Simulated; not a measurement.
# 1T-HfSSe monolayer in a perpendicular field, part 2 of 2

Wanted: the out-of-plane response of the 1T-HfSSe monolayer. A positive field points along +c.

Plane-wave DFT, PBE-D3(BJ), built-in PAW (set soft_1); PAW set soft_1.

So far. Step 2 (Relaxation): The lattice constant a goes from 3.700 to 3.674 Å.

### 3. Single point, field 0

A sawtooth potential applies the field, turning back in the middle of the vacuum. With the dipole correction the typed value is the field outside the slab. The induced dipole is small, so the SCF threshold is tight.

The cell differs from the one that the last finished run ended in (c 37.762 → 21.037 Å).

Input file input.yaml:

```yaml
crystal:
  lattice:
    - [3.6744355926, 0.0, 0.0]
    - [-1.8372177963, 3.1821545678, 0.0]
    - [0.0, 0.0, 21.0369906141]
  atoms:
    - { symbol: Se, position: [0.6666666667, 0.3333333333, 0.4278178455] }
    - { symbol: Hf, position: [0.0, 0.0, 0.505563768] }
    - { symbol: S, position: [0.3333333333, 0.6666666667, 0.5721821545] }
kpoints:
  mp_grid: { grid: [18, 18, 1] }
  band_path:
    path: [[0, 0, 0], [0.5, 0, 0], [0.33333333, 0.33333333, 0], [0, 0, 0]]
    npoints: 16
hamiltonian:
  xc: pbe
  dispersion: d3bj
  pseudopotentials: { kind: paw, paw: { folder: soft_1 } }
scf:
  occupations: { method: fermi_dirac, width: 0.02585 }
  convergence: { dr2_threshold: 1.0e-10 }
efield:
  axis: 3
  dipole_correction: true
  ramp_position: 0.97
  ramp_width: 0.06
  amplitude: 0
output:
  dos: { projected: true, e_range: [-6, 5] }
  write_potential: true
  write_density: true
  volumetric_format: npy
  elf: true
```

Launch:

```bash
$ dft run input.yaml --threads 2 --pin off --max-ram 3072MiB --backend cpu --events-out ev --progress --plain --runs-dir out
```

Numbers of over 12 decimals in the logs are rounded to 6 here.

What it wrote:

```text
[...]
Crystal: 3 atoms, lattice volume = 245.978 Å³
Basis set: ecut = 420 eV, 4799 PW (Γ)
Bands: 29, of which v1, the nominal top of the filled ones, is band 24 counted from 1 (23 counted from 0)
Symmetry: 6 space group operations
[...]
k-points: 37 of 324 (time reversal used)
[...]
SCF iter   1: F=—  HF=-22099.161564 eV  |F-HF|=—  |Δ(HF+E_count)|=         —  Δρ=2.54e-2  dr2=2.56e0  ethr=3.10e-3  p=0.000 e·Å  D=2.16e-7 V/Å  ΔV_dip=-0.00 eV  dr2_dipole=2.43e-4  V_vac-E_F(+/−)=6.32/6.32 eV  ⟨swp⟩=10.1  Hψ=5592  notcnv=0
efield: sawtooth ramp at fractional position 0.9700 (set: `efield.ramp_position`, or a place that a band, a saddle search or an elastic batch's reference lends), width 0.0600; the density the first Hamiltonian is built on has a dipole p = 0.000 e·Å; the dipole correction subtracts the counter field D = 2.16e-7 V/Å, which shifts the + side's vacuum level by -0.00 eV against the − side's; the planar-averaged density in the ramp window peaks in size at 3.8e-6 e/Å³
[...]
SCF iter   2: F=—  HF=-22098.508604 eV  |F-HF|=—  |Δ(HF+E_count)|=   6.53e-1  Δρ=1.04e-2  dr2=3.76e-1  ethr=3.10e-3  p=0.006 e·Å  D=4.12e-3 V/Å  ΔV_dip=-0.09 eV  dr2_dipole=6.89e-4  V_vac-E_F(+/−)=6.01/6.10 eV  ⟨swp⟩=4.0  Hψ=2349  notcnv=0  defer=37
[...]
SCF iter  14: F=-22098.441721 eV  HF=-22098.441721 eV  |F-HF|=2.55e-11  |Δ(HF+E_count)|=  6.55e-11  Δρ=7.80e-8  dr2=1.27e-11  ethr=1.00e-12  p=0.001 e·Å  D=5.47e-4 V/Å  ΔV_dip=-0.01 eV  dr2_dipole=1.79e-12  V_vac-E_F(+/−)=5.36/5.37 eV  ⟨swp⟩=10.3  Hψ=3216  notcnv=0
SCF 1 converged in 14 iterations: F = -22098.441721 eV  dr2 = 1.27e-11
[...]
NSCF: frozen V_eff on 49 k-points
efield: sawtooth ramp at fractional position 0.9700 (kept from the solve that this one continues, or follows in the run), width 0.0600; the density the first Hamiltonian is built on has a dipole p = 0.001 e·Å; the dipole correction subtracts the counter field D = 5.47e-4 V/Å, which shifts the + side's vacuum level by -0.01 eV against the − side's; the planar-averaged density in the ramp window peaks in size at 3.8e-6 e/Å³
WARN: The output density's exchange-correlation potential varies sharply where the density is thin. Do not read a vacuum level from v_tot or v_xc, or from such a field of the output density. On a cell that repeats whose density bears no net charge and no dipole along the vacuum's axis use v_es (v_loc + v_h of the components); under efield.dipole_correction with no amplitude use v_es + v_field, which holds any externa [...]
SCF converged after 14 iterations
Free energy (F): -22098.441721 eV
[...]
Internal energy: -22098.441721 eV  (E = F + TS)
E sigma→0 (E₀):  -22098.441721 eV
Entropy (-TS):   -0.000000 eV (-0.000 meV/atom)
Fermi energy:    -1.019196 eV
Dipole field:    D = 0.000545 V/Å  (p = 0.000741 e·Å, saw-weighted, corrected)
Work function:   Φ+ = 5.3589 eV   Φ− = 5.3703 eV
Levels:          The Fermi level and band energies are counted from a zero that moves with the ramp; work functions are not
[...]
--- Band table (eV; the first three rows and the last of 37) ---
  k-point 0: bands = [... 20 lower, -4.2387, -2.6608, -1.3684, -1.3684, 0.2310, 0.2310, 0.8050, 3.1696, ... 1 higher]
  k-point 1: bands = [... 20 lower, -4.2234, -2.5782, -1.6580, -1.4814, 0.2635, 0.3634, 0.8965, 3.2847, ... 1 higher]
  k-point 2: bands = [... 20 lower, -4.1821, -2.4771, -2.2242, -1.7314, 0.2149, 0.6677, 1.1253, 3.1119, ... 1 higher]
  k-point 36: bands = [... 20 lower, -4.9589, -3.6955, -3.5798, -3.4874, 0.9865, 1.5325, 1.7829, 3.8489, ... 1 higher]
```

Elapsed: 17 s, on 2 threads of Intel Xeon Platinum 8488C (Sapphire Rapids), shared host; peak memory 0.68 GiB; 33 s of CPU time.

Reading the cycles: dr2 is the Hartree energy of the density residual (eV), the measure of convergence; HF is the Harris–Foulkes estimate of the energy, which meets the free energy F at convergence.

This step gave:

| Property | Result |
| --- | --- |
| dipole along the normal | 7.41e-4 e·Å |
| gap along the path | 0.7265 eV |
| smallest direct gap along the path | 1.599 eV |
| ionisation energy, upper face | 5.708 eV |
| electron affinity, upper face | 4.982 eV |
| gap, the smaller of path and mesh | 0.7265 eV |

Running mean over a fixed 2.8 Å (it still follows the layers) of the planar mean; the ramp of the sawtooth is left out. The electron's electrostatic potential energy less the Fermi level by z:

```tsv
z (Å)	electron's electrostatic potential energy less the Fermi level (eV)
3.0	5.37
3.5	5.37
4.0	5.37
4.5	5.37
5.0	5.37
5.5	5.36
6.0	5.33
6.5	5.19
7.0	4.56
7.5	3.37
8.0	2.01
8.5	0.221
9.0	-2.01
9.5	-4.32
10.0	-5.78
10.5	-6.82
11.0	-7.24
11.5	-6.33
12.0	-4.08
12.5	-1.57
13.0	0.740
13.5	2.93
14.0	4.62
14.5	5.21
15.0	5.33
15.5	5.35
16.0	5.36
16.5	5.36
17.0	5.36
17.5	5.36
18.0	5.36
```

The density of states has structure finer than the step of the table below, so its rows give means over 0.25 eV, whole bins alone (the curve runs from -6 to 2.35 eV). Peaks (eV: height): -3.900: 9.91, -3.110: 11.5, -3.050: 11.2, -2.660: 4.47, -2.000: 5.01, -1.510: 4.01, -1.230: 5.04.

The density of states by energy, zero at the Fermi level of the run, which the smearing sets inside the gap; means over each step:

```tsv
energy (eV)	density of states (states/eV a cell)
-5.75	0
-5.50	0.279
-5.25	1.09
-5.00	1.32
-4.75	2.46
-4.50	2.24
-4.25	0.891
-4.00	5.91
-3.75	1.61
-3.50	1.17
-3.25	5.86
-3.00	5.68
-2.75	2.77
-2.50	1.42
-2.25	1.80
-2.00	3.36
-1.75	2.76
-1.50	3.20
-1.25	2.56
-1.00	0.694
-0.75	0.404
-0.50	0.283
-0.25	0.00577
0.00	0
0.25	0.00505
0.50	0.964
0.75	1.20
1.00	1.42
1.25	2.37
1.50	1.54
1.75	1.36
2.00	1.49
```

Projected DOS per atom over height of the atomic layer and energy from the Fermi level. Layers: Se Hf S from below.

Ten even steps from '_' (0.00 states/eV) to '@' (2.99 states/eV), each cell a mean:
```
__--__
__--__
__++__
__--__
__::__
______
______
______
______
==__::
**..::
**..::
::__..
--::--
==**@@
__..::
++--**
....::
..::--
__....
______
______
```
Columns: height of the atomic layer (Å) from 9 to 12.0 (not evenly spaced); rows upwards: energy from the Fermi level (eV) from -5.96 to 2.32.

Electronic bands along the path, in eV, zero at the Fermi level of the run, which the smearing sets inside the gap:

```tsv
point	band 21	band 22	band 23	band 24	band 25	band 26	band 27	band 28
Γ	-3.22	-1.64	-0.35	-0.35	1.25	1.25	1.82	4.19
halfway	-3.05	-2.98	-1.29	-1.29	0.80	2.50	2.70	4.11
M	-3.11	-3.05	-2.02	-1.48	0.38	3.21	3.31	5.07
halfway	-3.26	-2.87	-2.49	-2.08	1.25	2.93	3.10	4.63
K	-3.94	-2.68	-2.56	-2.47	2.01	2.55	2.80	4.87
halfway	-3.35	-2.87	-1.98	-1.31	1.46	1.88	3.17	4.10
Γ	-3.22	-1.64	-0.35	-0.35	1.25	1.25	1.82	4.19
```

ELF in the ca plane at fractional y = 0.000, with atoms of Hf within 0.2 Å of it. It is the smooth field of the valence electrons, not physical close to the nuclei.

Ten even steps from '0' (0.00) to '9' (0.85), each cell a mean:
```
00000000000000011159997200000000000000000000
00000000000001233226874122100000000000000000
00000000000024567522222466531000000000000000
00000000000246888862125888753100000000000000
00000000001357888874247899864100000000000000
00000000001257888863236898863100000000000000
00000000000135778741113687642000000000000000
00000000000012355324542244310000000000000000
00000000000000122148996111100000000000000000
00000000000000000159998200000000000000000000
```
Columns run along c (16.0 Å, from fractional 0.16 to 0.92 of the cell), rows up along a (3.7 Å). Atoms in or near the plane, at fractional coordinates: Hf at (0.51, 0.00).

Electrostatic potential energy in the ca plane at fractional y = 0.000, with atoms of Hf within 0.2 Å of it. With pseudopotentials it is smooth inside the atoms' cores, unlike the true potential.

Ten even steps from '0' (-28 eV) to '9' (4 eV), each cell a mean:
```
99999999999999998610000479999999999999999999
99999999999999998740002689999999999999999999
99999999999999988865346789999999999999999999
99999999999999887887778888999999999999999999
99999999999999877788888878999999999999999999
99999999999999877788888878999999999999999999
99999999999999988876667888999999999999999999
99999999999999998752114789999999999999999999
99999999999999998620000579999999999999999999
99999999999999998500200378999999999999999999
```
Columns run along c (16.0 Å, from fractional 0.16 to 0.92 of the cell; values clipped at the 3rd and 97th percentile), rows up along a (3.7 Å). Atoms in or near the plane, at fractional coordinates: Hf at (0.51, 0.00).

Valence density in the ca plane at fractional y = 0.000, with atoms of Hf within 0.2 Å of it. It is the smooth field of the valence electrons, not physical close to the nuclei.

Ten steps, logarithmic in the rise over the least value, from '0' (0 e/Å³) to '9' (45 e/Å³), each cell a mean:
```
00000000000000000000002698510000000000000000
00000000000000000000001354210000000000000000
00000000000000000000001111110000000000000000
00000000000000000001110000011000000000000000
00000000000000000001110000011100000000000000
00000000000000000001110000011100000000000000
00000000000000000000110011111000000000000000
00000000000000000000001233110000000000000000
00000000000000000000002577410000000000000000
00000000000000000000003799610000000000000000
```
Columns run along c (16.0 Å, from fractional 0.09 to 0.85 of the cell), rows up along a (3.7 Å). Atoms in or near the plane, at fractional coordinates: Hf at (0.51, 0.00).

The gap is 0.73 eV, with the valence edge 5.71 eV and the conduction edge 4.98 eV under the upper vacuum level. Spin-orbit coupling, left out in this run, matters for the bands of elements this heavy.

### 4. Single point, field 0.1 V/Å

input.yaml, as its differences from that of step 3:

```diff
@@ -24,7 +24,6 @@
   dipole_correction: true
-  ramp_position: 0.97
-  ramp_width: 0.06
-  amplitude: 0
+  ramp_position: 0.9406
+  ramp_width: 0.1117
+  amplitude: 0.1
 output:
-  dos: { projected: true, e_range: [-6, 5] }
   write_potential: true
@@ -32,2 +31 @@
   volumetric_format: npy
-  elf: true
```

What it wrote:

```text
[...]
Crystal: 3 atoms, lattice volume = 245.978 Å³
Basis set: ecut = 420 eV, 4799 PW (Γ)
Bands: 29, of which v1, the nominal top of the filled ones, is band 24 counted from 1 (23 counted from 0)
Symmetry: 6 space group operations
[...]
k-points: 37 of 324 (time reversal used)
[...]
k-point 0: bands = [... 20 lower, -4.2348, -2.6643, -1.3708, -1.3708, 0.2319, 0.2319, 0.8079, 3.1305, ... 1 higher]
  k-point 1: bands = [... 20 lower, -4.2194, -2.5815, -1.6605, -1.4837, 0.2644, 0.3642, 0.8993, 3.2445, ... 1 higher]
  k-point 2: bands = [... 20 lower, -4.1778, -2.4791, -2.2281, -1.7339, 0.2160, 0.6683, 1.1274, 3.1142, ... 1 higher]
  k-point 36: bands = [... 20 lower, -4.9645, -3.6831, -3.5815, -3.5000, 0.9888, 1.5308, 1.7826, 3.8413, ... 1 higher]
[key lines of the parts left out:]
SCF converged after 14 iterations
Free energy (F): -22098.443400 eV
Fermi energy:    -1.019020 eV
Dipole field:    D = 0.024159 V/Å  (p = 0.032840 e·Å, saw-weighted, corrected)
```

It took 16 s on 2 threads; peak memory 0.63 GiB.

The dipole is 0.0328 e·Å, and the gap 0.732 eV.

### 5. Atoms held, field -0.1 V/Å

input.yaml, as its differences from that of step 4:

```diff
@@ -26,3 +26,3 @@
   ramp_width: 0.1117
-  amplitude: 0.1
+  amplitude: -0.1
 output:
```

What it wrote:

```text
[...]
Crystal: 3 atoms, lattice volume = 245.978 Å³
Basis set: ecut = 420 eV, 4799 PW (Γ)
Bands: 29, of which v1, the nominal top of the filled ones, is band 24 counted from 1 (23 counted from 0)
Symmetry: 6 space group operations
[...]
k-points: 37 of 324 (time reversal used)
[...]
k-point 0: bands = [... 20 lower, -4.2436, -2.6584, -1.3669, -1.3669, 0.2291, 0.2291, 0.8009, 3.1580, ... 1 higher]
  k-point 1: bands = [... 20 lower, -4.2284, -2.5760, -1.6564, -1.4799, 0.2618, 0.3617, 0.8923, 3.2612, ... 1 higher]
  k-point 2: bands = [... 20 lower, -4.1873, -2.4760, -2.2213, -1.7298, 0.2129, 0.6662, 1.1218, 3.0995, ... 1 higher]
  k-point 36: bands = [... 20 lower, -4.9542, -3.7086, -3.5790, -3.4757, 0.9832, 1.5334, 1.7822, 3.8554, ... 1 higher]
[key lines of the parts left out:]
SCF converged after 14 iterations
Free energy (F): -22098.443252 eV
Fermi energy:    -1.020229 eV
Dipole field:    D = -0.023063 V/Å  (p = -0.031351 e·Å, saw-weighted, corrected)
```

Run time: 16 s. Hardware: 2 threads; peak memory 0.65 GiB.

The dipole is -0.0314 e·Å, and the gap 0.721 eV.

### 6. Response, atoms held

This step: plane-wave DFT, PBE-D3(BJ), built-in PAW (set soft_1); response to a field along the normal, atoms held; PAW set soft_1.

The dipoles give the slope, and the difference of two potentials shows where the field is screened.

This step gave:

| Item | Value |
| --- | --- |
| equivalent conductor thickness p/(ε₀AE) | 4.967 Å |
| distance between the outer atoms | 3.037 Å |

Table of dipole of the cell by applied field:

```tsv
applied field (V/Å)	dipole of the cell (e·Å)
-0.1000	-0.0314
0.0000	7.4e-4
0.1000	0.0328
```

Local field over the applied field, running mean. From the potentials at -0.1 and 0.1 V/Å; running mean over 2.5 Å. The local field over applied field by z:

```tsv
z (Å)	local field over applied field
4.09	1.000
4.53	0.999
4.97	0.997
5.41	0.991
5.84	0.978
6.28	0.945
6.72	0.878
7.16	0.763
7.60	0.616
8.03	0.459
8.47	0.306
8.91	0.176
9.35	0.0973
9.79	0.0657
10.23	0.0562
10.81	0.0627
11.25	0.0848
11.69	0.131
12.13	0.221
12.56	0.352
13.00	0.505
13.44	0.659
13.88	0.801
14.32	0.904
14.76	0.959
15.19	0.984
15.63	0.994
16.07	0.998
16.51	0.999
16.95	1.000
```

Electrons, planar mean, per unit field. Induced electron density against z:

z (Å), induced electron density (e/Å³ per V/Å) and a bar from the least value:
```
     4.09    0.00000 ###############
     4.53    0.00000 ###############
     4.97    0.00001 ###############
     5.41    0.00004 ###############
     5.84    0.00010 ###############
     6.28    0.00026 ################
     6.72    0.00063 ##################
     7.16    0.00143 #####################
     7.60    0.00278 ##########################
     8.03    0.00370 ##############################
     8.47    0.00216 ########################
     8.91    0.00079 ##################
     9.35    0.00060 #################
     9.79   -0.00030 ##############
    10.23   -0.00081 ############
    10.81    0.00016 ################
    11.25    0.00043 #################
    11.69   -0.00047 #############
    12.13   -0.00075 ############
    12.56   -0.00277 ####
    13.00   -0.00371 
    13.44   -0.00243 #####
    13.88   -0.00115 ##########
    14.32   -0.00047 #############
    14.76   -0.00018 ##############
    15.19   -0.00007 ###############
    15.63   -0.00002 ###############
    16.07   -0.00001 ###############
    16.51    0.00000 ###############
    16.95    0.00000 ###############
```

The smaller of the gaps on the path and on the k-mesh, counted as 0 under 0.03 eV. Gap against applied field:

```tsv
applied field (V/Å)	gap (eV)
-0.1000	0.721
0.0000	0.727
0.1000	0.732
```

By hand: between -0.1 and 0.1 V/Å the dipole changes by 0.06419 e·Å, a slope of 0.3210 e·Å²/V. A perfect conductor of thickness t has p = ε₀AEt, so t = 180.95 × 0.3210 / 11.693 = 4.97 Å (e/ε₀ = 180.95 V·Å, A in Å²).

The induced dipole is that of a conductor 4.97 Å thick.

### 7. Outcome

- gap without field: 0.726 eV
- ionisation energy, upper face: 5.71 eV
- electron affinity, upper face: 4.98 eV
- equivalent conductor thickness, atoms held: 4.97 Å

In words: The induced dipole equals that of a perfect conductor 4.97 Å thick, while the outer atoms lie 3.04 Å apart; an out-of-plane ε follows only once a thickness t is chosen, by 1 − 1/ε = 4.97 Å / t. The gap stays within 0.01 eV of 0.73 eV over the fields run, up to 0.1 V/Å in size. Semilocal functionals give gaps that are too small, and excitons are not included. Spin-orbit coupling is left out, which matters for the bands of elements this heavy.

[Logs are printed without paths, hosts, clocks, repeated set-up lines and the standing remarks that a program may print on its own settings, such as how far it seeks lower states.]

[Hosts, paths, dates, database ids (printed as entryN), source tags and the programs' standing remarks are cut or masked in the printed files.]

[Maps of the electrostatic potential energy from the program leave out the sawtooth potential of an applied field or a dipole correction, so their vacuum need not be flat; planar profiles and work functions include it.]

[The density of states shown here was stored with 400 of the rows of the run's finer table, so its peaks can read low, often by over a quarter, or be missed, and its means over a window can be off by a tenth or more.]
